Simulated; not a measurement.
**Quasiparticle gap of BO (GaSe-type monolayer)**

Wanted: the gap of BO (GaSe-type monolayer) with a many-body correction, and the time that it takes.

Method: PBE, then G0W0 on it, plane waves, PAW.

**1. The starting structure**

The cell holds 4 atoms: 2 B and 2 O. Cell: a = 2.171 Å, b = 2.171 Å, c = 32.900 Å, α = 90.0°, β = 90.0°, γ = 120.0°. Vacuum lies along c.

The start is a generated structure, not a measured one. The Coulomb interaction is cut off across the vacuum.

**2. Relaxing the structure**

The structure is relaxed first.

This step: DFT, PBE, plane waves, PAW; PAW set soft_1.

input.yaml reads:

```yaml
crystal:
  lattice:
    - [2.17092, 0.0, 0.0]
    - [-1.08546, 1.8800718696, 0.0]
    - [0.0, 0.0, 32.9]
  atoms:
    - { symbol: B, position: [0.3333333333, 0.6666666667, 0.5255319149] }
    - { symbol: B, position: [0.3333333333, 0.6666666667, 0.4744680851] }
    - { symbol: O, position: [0.6666666667, 0.3333333333, 0.5430723404] }
    - { symbol: O, position: [0.6666666667, 0.3333333333, 0.4569276596] }
  periodic: [true, true, false]
kpoints:
  mp_grid: { grid: [12, 12, 1] }
hamiltonian:
  xc: pbe
  pseudopotentials: { kind: paw, paw: { folder: soft_1 } }
scf:
  occupations: { method: fermi_dirac, width: 0.02 }
relax:
  f_tol: 0.01
  max_steps: 100
  cell: {}
output:
  write_density: true
  write_potential: true
  elf: true
  volumetric_format: npy
```

Launch:

```console
> dft run input.yaml --threads 4 --pin off --max-ram 17510MiB --backend cpu --events-out ev --progress --plain --runs-dir out
```

Numbers of over 12 decimals in the logs are rounded to 6 here.

The log of the run:

```text
Engine: dft, aarch64-unknown-linux-gnu
Pseudopotentials: kind: paw
Pseudopotential: B, paw, valence charge 3, recommended cutoff 420 eV (normal), soft_1/B.paw
Pseudopotential: O, paw, valence charge 6, recommended cutoff 420 eV (normal), soft_1/O.paw
Functional definition: PBE
  parameter kappa = 0.804
  parameter beta = 0.066725
  exchange = pbe_x(kappa = kappa, mu = beta*pi^2/3)
  correlation = pbe_c(beta = beta)
Crystal: 4 atoms, lattice volume = 134.281 Å³
Basis set: ecut = 420 eV, 2701 PW (Γ), exchange–correlation on 30×30×450 points (8 copies of the dense FFT grid, shifted against one another)
Bands: 13, of which v1, the nominal top of the filled ones, is band 9 counted from 1 (8 counted from 0)
Symmetry: 12 space group operations
Space group: P-6m2 (ITA 187), of the structure as read, at distance tolerance 5.1e-5 Å
k-points: 19 of 144 (time reversal used)
Non-local potential: B, projectors of the file, l = 0: 2, l = 1: 2, l = 2: 1
Non-local potential: O, projectors of the file, l = 0: 2, l = 1: 2, l = 2: 1
PAW form: soft (Blöchl's): semilocal exchange-correlation on the pseudo side does not see the compensation charge
PAW one-centre angular grid: B, 110 points (default); XC on 64 Gauss nodes
PAW one-centre angular grid: O, 110 points (default); XC on 64 Gauss nodes
Initial density: superposition of atomic densities (neutral atoms: chi_scale 0, normalization atom)
Initial wavefunctions: pseudopotential atomic-orbital guess
Functional: x = pbe(κ = 0.804, μ = 0.219515), c = pbe(β = 0.066725)
SCF iter   1: F=—  HF=-1447.939737 eV  |F-HF|=—  |Δ(HF+E_count)|=         —  Δρ=7.73e-2  dr2=5.38e0  ethr=3.10e-3  ⟨swp⟩=12.9  Hψ=2941  notcnv=0
preconditioner: auto → Resta (q_TF=auto, 1.952 Å⁻¹)  ε∞=1.4  [insulator: Δε(μ)=5.882 eV  Ē_g=22.031 eV  σ=0.020 eV  W_gap=1.00  n_scr=20 (ndim 8)  ℏωp=13.6 eV  f_vac=0.802  D(μ)=0.00/eV (n_scr^D=0)  ε∞_Penn≈1.4  vacuum switching on, ρ_ref=3.5e-2 e/Å³]
SCF iter   2: F=—  HF=-1446.211640 eV  |F-HF|=—  |Δ(HF+E_count)|=    1.73e0  Δρ=2.56e-2  dr2=5.50e-1  ethr=3.10e-3  ⟨swp⟩=4.4  Hψ=941  notcnv=0
SCF iter   3: F=—  HF=-1446.118159 eV  |F-HF|=—  |Δ(HF+E_count)|=   9.35e-2  Δρ=9.87e-3  dr2=1.06e-1  ethr=3.06e-3  ⟨swp⟩=5.0  Hψ=686  notcnv=0  defer=1
SCF iter   4: F=—  HF=-1446.101431 eV  |F-HF|=—  |Δ(HF+E_count)|=   1.67e-2  Δρ=3.12e-3  dr2=4.23e-3  ethr=5.87e-4  ⟨swp⟩=4.0  Hψ=711  notcnv=0
SCF iter   5: F=—  HF=-1446.102225 eV  |F-HF|=—  |Δ(HF+E_count)|=   7.93e-4  Δρ=4.79e-4  dr2=1.26e-4  ethr=2.35e-5  ⟨swp⟩=4.4  Hψ=707  notcnv=0
SCF iter   6: F=—  HF=-1446.102300 eV  |F-HF|=—  |Δ(HF+E_count)|=   7.52e-5  Δρ=9.42e-5  dr2=6.27e-6  ethr=7.01e-7  ⟨swp⟩=3.5  Hψ=595  notcnv=0
SCF iter   7: F=—  HF=-1446.102269 eV  |F-HF|=—  |Δ(HF+E_count)|=   3.11e-5  Δρ=1.13e-5  dr2=9.68e-8  ethr=5.56e-10  ⟨swp⟩=14.0  Hψ=2857  notcnv=0
SCF iter   8: F=-1446.102269 eV  HF=-1446.102269 eV  |F-HF|=9.69e-11  |Δ(HF+E_count)|=   8.08e-9  Δρ=9.87e-7  dr2=7.63e-10  ethr=5.38e-10  ⟨swp⟩=11.4  Hψ=2331  notcnv=0
SCF 1 converged in 8 iterations: F = -1446.102269 eV  dr2 = 7.63e-10
  greatest PAW one-centre occupation: 0.881 electrons in one spin orbital (limit 2), on the O atom at site 3 (counted from 0), in its partial waves of l = 0
relax step   1: F+E_penalty+E_count = -1446.10226883 eV  Δ(F+E_penalty+E_count) = +0.000e0 eV  max|allowed force component| = 2.895e0 eV/Å  Δτ_max = 0.0000 Å  P = +91.461 N/m  Ω = 134.281 Å³  fix = [c, alpha, beta]  reactions: c +0.000 N/m  (8 SCF iters, dr2 threshold 1.00e-7 eV, accepted)
[... from here on, the SCF cycles and remarks between the steps are left out ...]
relax step   2: F+E_penalty+E_count = -1447.83598326 eV  Δ(F+E_penalty+E_count) = -1.734e0 eV  max|allowed force component| = 1.509e0 eV/Å  Δτ_max = 0.0295 Å  P = +44.185 N/m  Ω = 147.698 Å³  energy of the carried Pulay correction = -8.003e-3 eV  fix = [c, alpha, beta]  reactions: c +0.000 N/m  (7 SCF iters, dr2 threshold 4.00e-7 eV, accepted)
relax step   3: F+E_penalty+E_count = -1448.55121991 eV  Δ(F+E_penalty+E_count) = -7.152e-1 eV  max|allowed force component| = 5.318e-1 eV/Å  Δτ_max = 0.0188 Å  P = +10.514 N/m  Ω = 162.062 Å³  energy of the carried Pulay correction = -1.577e-2 eV  fix = [c, alpha, beta]  reactions: c +0.000 N/m  (7 SCF iters, dr2 threshold 4.00e-7 eV, accepted)
relax step   4: F+E_penalty+E_count = -1448.60665243 eV  Δ(F+E_penalty+E_count) = -5.543e-2 eV  max|allowed force component| = 2.041e-1 eV/Å  Δτ_max = 0.0080 Å  P = +1.895 N/m  Ω = 166.713 Å³  energy of the carried Pulay correction = -1.813e-2 eV  fix = [c, alpha, beta]  reactions: c +0.000 N/m  (6 SCF iters, dr2 threshold 4.00e-7 eV, accepted)
relax step   5: F+E_penalty+E_count = -1448.60875083 eV  Δ(F+E_penalty+E_count) = -2.098e-3 eV  max|allowed force component| = 5.872e-2 eV/Å  Δτ_max = 0.0019 Å  P = +0.117 N/m  Ω = 167.719 Å³  energy of the carried Pulay correction = -1.863e-2 eV  fix = [c, alpha, beta]  reactions: c +0.000 N/m  (5 SCF iters, dr2 threshold 4.00e-7 eV, accepted)
relax step   6: F+E_penalty+E_count = -1448.60879189 eV  Δ(F+E_penalty+E_count) = -4.106e-5 eV  max|allowed force component| = 1.110e-2 eV/Å  Δτ_max = 0.0022 Å  P = -0.000 N/m  Ω = 167.796 Å³  energy of the carried Pulay correction = -1.867e-2 eV  fix = [c, alpha, beta]  reactions: c -0.000 N/m  (4 SCF iters, dr2 threshold 2.15e-7 eV, accepted)
relax step   7: F+E_penalty+E_count = -1448.60880961 eV  Δ(F+E_penalty+E_count) = -1.772e-5 eV  max|allowed force component| = 8.707e-4 eV/Å  Δτ_max = 0.0009 Å  P = -0.004 N/m  Ω = 167.785 Å³  energy of the carried Pulay correction = -1.867e-2 eV  fix = [c, alpha, beta]  reactions: c -0.000 N/m  (5 SCF iters, dr2 threshold 7.70e-9 eV, accepted)
relax step   8: F+E_penalty+E_count = -1448.69951505 eV  Δ(F+E_penalty+E_count) = -9.071e-2 eV  max|allowed force component| = 3.068e-2 eV/Å  Δτ_max = 0.0000 Å  P = +2.966 N/m  Ω = 167.785 Å³  fix = [c, alpha, beta]  reactions: c +0.000 N/m  stress off target by 2.97e0 N/m on what of the cell is left free  SCF on the basis re-selected at this cell (its energy is not comparable with the rows above)  (7 SCF iters)
relax step   9: F+E_penalty+E_count = -1448.70419058 eV  Δ(F+E_penalty+E_count) = -4.676e-3 eV  max|allowed force component| = 6.630e-3 eV/Å  Δτ_max = 0.0023 Å  P = +0.270 N/m  Ω = 169.737 Å³  energy of the carried Pulay correction = -1.222e-3 eV  fix = [c, alpha, beta]  reactions: c +0.000 N/m  (5 SCF iters, dr2 threshold 4.00e-7 eV, accepted)
relax step  10: F+E_penalty+E_count = -1448.70411375 eV  Δ(F+E_penalty+E_count) = +7.683e-5 eV  max|allowed force component| = 2.567e-3 eV/Å  Δτ_max = 0.0008 Å  P = +0.013 N/m  Ω = 169.941 Å³  energy of the carried Pulay correction = -1.357e-3 eV  fix = [c, alpha, beta]  reactions: c +0.000 N/m  (4 SCF iters, dr2 threshold 1.10e-7 eV, accepted)
relax step  11: F+E_penalty+E_count = -1448.70550646 eV  Δ(F+E_penalty+E_count) = -1.393e-3 eV  max|allowed force component| = 3.028e-3 eV/Å  Δτ_max = 0.0000 Å  P = +0.041 N/m  Ω = 169.941 Å³  fix = [c, alpha, beta]  reactions: c +0.000 N/m  stress off target by 4.13e-2 N/m on what of the cell is left free  SCF on the basis re-selected at this cell (its energy is not comparable with the rows above)  (6 SCF iters)
basis re-selected at this cell: Δ(F+E_penalty+E_count) = -1.393e-3 eV, ΔP = +0.028 N/m vs the last step (what re-selecting the basis moved, of the pressure what is left beyond the Pulay correction that the steps carried, after the strain that the cell walked since its last selection, with what the two solves' SCF thresholds leave and, on support functions, any second-order correction that the steps lacked; it is no m [...]
WARN: The output density's exchange-correlation potential varies sharply where the density is thin. Do not read a vacuum level from v_tot or v_xc, or from such a field of the output density. On a cell that repeats whose density bears no net charge and no dipole along the vacuum's axis use v_es (v_loc + v_h of the components); under efield.dipole_correction with no amplitude use v_es + v_field, which holds any externa [...]
SCF converged after 6 iterations
Free energy (F): -1448.705506 eV
Harris-Foulkes:  -1448.705506 eV  (|F-HF|=1.63e-10)
Internal energy: -1448.705506 eV  (E = F + TS)
E sigma→0 (E₀):  -1448.705506 eV
Fermi energy:    -4.240023 eV
--- Per-component energies (eV) ---
  E_band       = -283.837905
  E_kinetic    = 439.664845
  E_local      = -38477.553320  (includes V_loc(G=0)·N_el)
  E_nonlocal   = 121.114608
  E_hartree    = 18992.843829
  E_xc         = -208.403637
  E_vxc        = -259.519385  (∫ρ·V_xc dr)
  E_paw        = -482.768686  (= ΣΔE_a)
  E_vpaw       = -93.233878  (= ΣTr[D̂ρ^β])
  E_aug_tail   = 0.001592  (compensation charges beyond the density's cutoff)
  E_ewald      = 18166.395263
  E_smearing   = -0.000000  (= −TS)
  E_closure    = 0.000000  (closes the sum)
  Σ components = -1448.705506   (vs F -1448.705506, Δ=0.00e0)
--- Forces (eV/Å), atoms counted from 1 ---
  atom   1  B      0.00000000    -0.00000000    -0.00214851
  atom   2  B      0.00000000    -0.00000000     0.00214851
  atom   3  O      0.00000000     0.00000000     0.00302796
  atom   4  O      0.00000000     0.00000000    -0.00302796
  max |Σ_I F_I| component: 9.46e-16 eV/Å
--- 2D stress c σ (N/m, compression-positive) ---
        0.041296      -0.000000       0.000000
       -0.000000       0.041296       0.000000
        0.000000       0.000000       0.000000
  P = ½ c Tr σ = 0.0413 N/m
--- Band table (eV; the first three rows and the last of 19) ---
  k-point 0: bands = [... 5 lower, -10.1898, -10.0065, -10.0065, -6.9367, -0.5267 (-0.5272°), -0.3625 (-0.3643°), 0.3442, 0.3942]
  k-point 1: bands = [... 5 lower, -10.5561, -10.3812, -10.1781, -6.8276, -0.2977 (-0.2982°), -0.1674 (-0.1687°), 0.5786, 0.6114]
  k-point 2: bands = [... 5 lower, -11.3782, -10.8651, -10.6165, -6.6763, 0.2633 (0.2632°), 0.3648 (0.3644°), 1.0048, 1.2696]
  k-point 18: bands = [... 5 lower, -15.4715, -11.1065, -9.8854, -8.1966, -1.6531, 2.9354, 5.0992, 5.8531]
  ° read free of the cell's end (the report's vacuum.weakly_bound_levels)
--- Relaxed structure (9 steps of the walk, 9 accepted, 2 SCFs on fresh bases) ---
  F+E_penalty+E_count = -1448.70550646 eV   max|allowed force component| = 3.028e-3 eV/Å   (the final SCF, on the basis selected at the relaxed cell)
  cell:  # Å, volume = 169.9411 Å³
    - [2.442226, 0, 0.0]
    - [-1.221113, 2.115030, 0.0]
    - [0.0, 0.0, 32.9]
  atoms:
    - { symbol: B, position: [0.333333, 0.666667, 0.526932] }
    - { symbol: B, position: [0.333333, 0.666667, 0.473068] }
    - { symbol: O, position: [0.666667, 0.333333, 0.544422] }
    - { symbol: O, position: [0.666667, 0.333333, 0.455578] }
```

The job ended after 12 s (4 threads of Arm Neoverse V2, shared host; peak memory 0.41 GiB).

Step by step:

```csv
step,energy less that of the first step (eV),largest force component (eV/Å),volume (Å³)
1,0.0000,2.8947,134.28
2,-1.7337,1.5089,147.70
3,-2.4490,0.5318,162.06
4,-2.5044,0.2041,166.71
5,-2.5065,0.0587,167.72
6,-2.5065,0.0111,167.80
7,-2.5065,0.0009,167.79
8*,-2.5972,0.0307,167.79
9,-2.6019,0.0066,169.74
10,-2.6018,0.0026,169.94
11*,-2.6032,0.0030,169.94
```

Relaxation steps marked * repeat the geometry before them on a plane-wave basis chosen anew for their cell, so energy and pressure can jump there.

Forces are held to the 12 operations that the run works with; a distortion that breaks them can't arise in this run.

```csv
cell as run,before,after,change
a (Å),2.171,2.442,+12.5 %
b (Å),2.171,2.442,+12.5 %
```

The atoms that moved most (Å, along periodic axes as changes of fractional coordinates times the final cell, across vacuum about the mean position):

```csv
atom,dx,dy,dz,length
B2,0.000,0.000,-0.046,0.046
B1,0.000,0.000,0.046,0.046
O3,0.000,0.000,0.044,0.044
O4,0.000,0.000,-0.044,0.044
```

The relaxed structure:

```cif
data_structure
_symmetry_space_group_name_H-M 'P 1'
_symmetry_Int_Tables_number 1
_cell_length_a 2.4422
_cell_length_b 2.4422
_cell_length_c 32.9000
_cell_angle_alpha 90.000
_cell_angle_beta 90.000
_cell_angle_gamma 120.000
_cell_volume 169.94
loop_
_atom_site_label
_atom_site_type_symbol
_atom_site_fract_x
_atom_site_fract_y
_atom_site_fract_z
_atom_site_occupancy
B1 B 0.33333 0.66667 0.52693 1
B2 B 0.33333 0.66667 0.47307 1
O3 O 0.66667 0.33333 0.54442 1
O4 O 0.66667 0.33333 0.45558 1
```

The program's warnings for this run: xc potential rough in thin density.

**3. Bands along the symmetry lines**

Levels along a band path and on the mesh show where this functional puts the band edges.

The cell differs from the one that the last finished run ended in (c 32.900 → 29.000 Å).

input.yaml reads:

```yaml
crystal:
  lattice:
    - [2.442226206, 0.0, 0.0]
    - [-1.221113103, 2.1150299362, 0.0]
    - [0.0, 0.0, 29.0]
  atoms:
    - { symbol: B, position: [0.3333333333, 0.6666666667, 0.5305535553] }
    - { symbol: B, position: [0.3333333333, 0.6666666667, 0.4694464447] }
    - { symbol: O, position: [0.6666666667, 0.3333333333, 0.5503965249] }
    - { symbol: O, position: [0.6666666667, 0.3333333333, 0.4496034751] }
  periodic: [true, true, false]
kpoints:
  mp_grid: { grid: [9, 9, 1] }
  band_path:
    path:
      - [0, 0, 0]
      - [0.5, 0, 0]
      - [0.3333333333333, 0.3333333333333, 0]
      - [0, 0, 0]
    npoints: 10
hamiltonian:
  xc: pbe
  pseudopotentials: { kind: paw, paw: { folder: soft_1 } }
scf:
  occupations: { method: fermi_dirac, width: 0.02 }
  n_extra_bands: 5
output:
  eigenvalues: true
  forces: true
  stress: true
  write_density: true
  write_potential: true
  elf: true
  volumetric_format: npy
```

The log of the run:

```text
[...]
Crystal: 4 atoms, lattice volume = 149.796 Å³
Basis set: ecut = 420 eV, 2839 PW (Γ), exchange–correlation on 36×36×400 points (8 copies of the dense FFT grid, shifted against one another)
Bands: 14, of which v1, the nominal top of the filled ones, is band 9 counted from 1 (8 counted from 0)
Symmetry: 12 space group operations
[...]
k-points: 12 of 81 (time reversal used)
[...]
SCF iter   1: F=—  HF=-1449.938020 eV  |F-HF|=—  |Δ(HF+E_count)|=         —  Δρ=6.28e-2  dr2=4.20e0  ethr=3.10e-3  ⟨swp⟩=11.0  Hψ=1573  notcnv=0
[...]
SCF iter   8: F=-1448.705491 eV  HF=-1448.705491 eV  |F-HF|=1.88e-9  |Δ(HF+E_count)|=   2.96e-8  Δρ=2.81e-6  dr2=7.10e-9  ethr=5.56e-10  ⟨swp⟩=26.5  Hψ=2205  notcnv=0
SCF 1 converged in 8 iterations: F = -1448.705491 eV  dr2 = 7.10e-9
[...]
NSCF: frozen V_eff on 31 k-points
[...]
SCF converged after 8 iterations
Free energy (F): -1448.705491 eV
[...]
Internal energy: -1448.705491 eV  (E = F + TS)
E sigma→0 (E₀):  -1448.705491 eV
Fermi energy:    -4.215382 eV
[...]
--- Forces (eV/Å), atoms counted from 1 ---
  atom   1  B     -0.00000000     0.00000000    -0.00204803
  atom   2  B     -0.00000000     0.00000000     0.00204803
  atom   3  O      0.00000000    -0.00000000     0.00290919
  atom   4  O      0.00000000    -0.00000000    -0.00290919
  max |Σ_I F_I| component: 5.09e-16 eV/Å
--- 2D stress c σ (N/m, compression-positive) ---
        0.043519       0.000000       0.000000
        0.000000       0.043519       0.000000
        0.000000       0.000000       0.000000
  P = ½ c Tr σ = 0.0435 N/m
--- Band table (eV; the first three rows and the last of 12) ---
  k-point 0: bands = [... 5 lower, -10.1899, -10.0065, -10.0065, -6.9368, -0.5248 (-0.5269°), -0.3581 (-0.3637°), 0.5343, 0.6139, ... 1 higher]
  k-point 1: bands = [... 5 lower, -10.9278, -10.5189, -10.3021, -6.7693, -0.1211 (-0.1231°), -0.0213 (-0.0247°), 0.9509, 0.9596, ... 1 higher]
  k-point 2: bands = [... 5 lower, -11.2570, -11.1847, -10.9754, -6.6631, -0.0061 (-0.0061°), 1.0134 (1.0123°), 1.3501 (1.3434°), 2.1128, ... 1 higher]
  k-point 11: bands = [... 5 lower, -15.4716, -11.1066, -9.8855, -8.1967, -1.6532, 2.9353, 5.0991, 5.8530, ... 1 higher]
  ° read free of the cell's end (the report's vacuum.weakly_bound_levels)
```

The job ended after 2 s (4 threads; peak memory 0.35 GiB; 7.2 s of CPU time).

This step gave:

- filled bands: 9
- gap: 4.789 eV
- valence top at: k = (0.111, 0.111, 0.000)
- conduction bottom at: M
- least direct gap: 5.934 eV
- cell height: 29.00 Å
- thickness between outer atoms: 2.923 Å
- ionisation potential (top face): 6.649 eV
- electron affinity (top face): 1.860 eV

Over mesh and path the gap is 4.789 eV, from k = (0.111, 0.111, 0.000) to k = (0.500, 0.000, 0.000). The least direct gap found is 5.934 eV, at k = (0.350, 0.000, 0.000). On the 9×9×1 mesh alone the same run gives 4.859 eV, so that mesh misses an edge of PBE: 4.859 − 4.789 = +0.070 eV. The program's warnings for this run: xc potential rough in thin density.

The electronic bands at the labelled points (eV, zero at the top of the highest nominally filled band):

```csv
point,band 6,band 7,band 8,band 9,band 10,band 11,band 12,band 13
Γ,-3.54,-3.36,-3.36,-0.29,6.12,6.29,7.18,7.26
halfway,-4.80,-4.51,-4.40,-0.06,6.35,8.02,8.36,9.05
M,-5.44,-5.29,-3.46,-1.72,4.79,7.99,11.00,11.46
halfway,-6.84,-4.94,-3.36,-1.57,5.33,9.71,9.80,12.29
K,-8.82,-4.46,-3.24,-1.55,5.00,9.58,11.75,12.50
halfway,-5.71,-5.40,-4.14,-0.13,7.01,8.49,8.73,9.55
Γ,-3.54,-3.36,-3.36,-0.29,6.12,6.29,7.18,7.26
```

Electrostatic potential energy in the ca plane at fractional y = 0.333, with atoms of O within 0.2 Å of it. With pseudopotentials it is smooth inside the atoms' cores, unlike the true potential.

Ten even steps from '0' (-43 eV) to '9' (0 eV), each cell a mean:
```
99999999999999999999623688885238999999999999
99999999999999999998300489882005999999999999
99999999999999999998200389971004999999999999
99999999999999999999400588883006999999999999
99999999999999999999744688876458999999999999
99999999999999999999986678866789999999999999
99999999999999999999986578865789999999999999
99999999999999999999876678876789999999999999
```
Columns run along c (16.0 Å, from fractional 0.18 to 0.74 of the cell; values clipped at the 3rd and 97th percentile), rows up along a (2.4 Å). Atoms in or near the plane, at fractional coordinates: O at (0.55, 0.67), O at (0.45, 0.67).

Valence density in the ca plane at fractional y = 0.333, with atoms of O within 0.2 Å of it. It is the smooth field of the valence electrons, not physical close to the nuclei.

Ten steps, logarithmic in the rise over the least value, from '0' (0.0 e/Å³) to '9' (7.6 e/Å³), each cell a mean:
```
00000000000000000013577532246775200000000000
00000000000000000014798632247996310000000000
00000000000000000014899742248997310000000000
00000000000000000014788632247886310000000000
00000000000000000012566533345664200000000000
00000000000000000001344433334432100000000000
00000000000000000001234433334432000000000000
00000000000000000001345433334542100000000000
```
Columns run along c (16.0 Å, from fractional 0.18 to 0.74 of the cell), rows up along a (2.4 Å). Atoms in or near the plane, at fractional coordinates: O at (0.55, 0.67), O at (0.45, 0.67).

[end of part 1 of 2]

[Paths, hosts, dates, memory and timing lines, banners, echoed tables and standing remarks are left out of the program output.]

[Logs are printed without paths, hosts, clocks, repeated set-up lines and the standing remarks that a program may print on its own settings, such as how far it seeks lower states.]

[Runs of the session that timed out or met a known fault of the program may be left out.]

[Cells called generated may have been cut or substituted from an entry of the Crystallography Open Database or the Materials Project.]

[Hosts, paths, dates, database ids (printed as entryN), source tags and the programs' standing remarks are cut or masked in the printed files.]
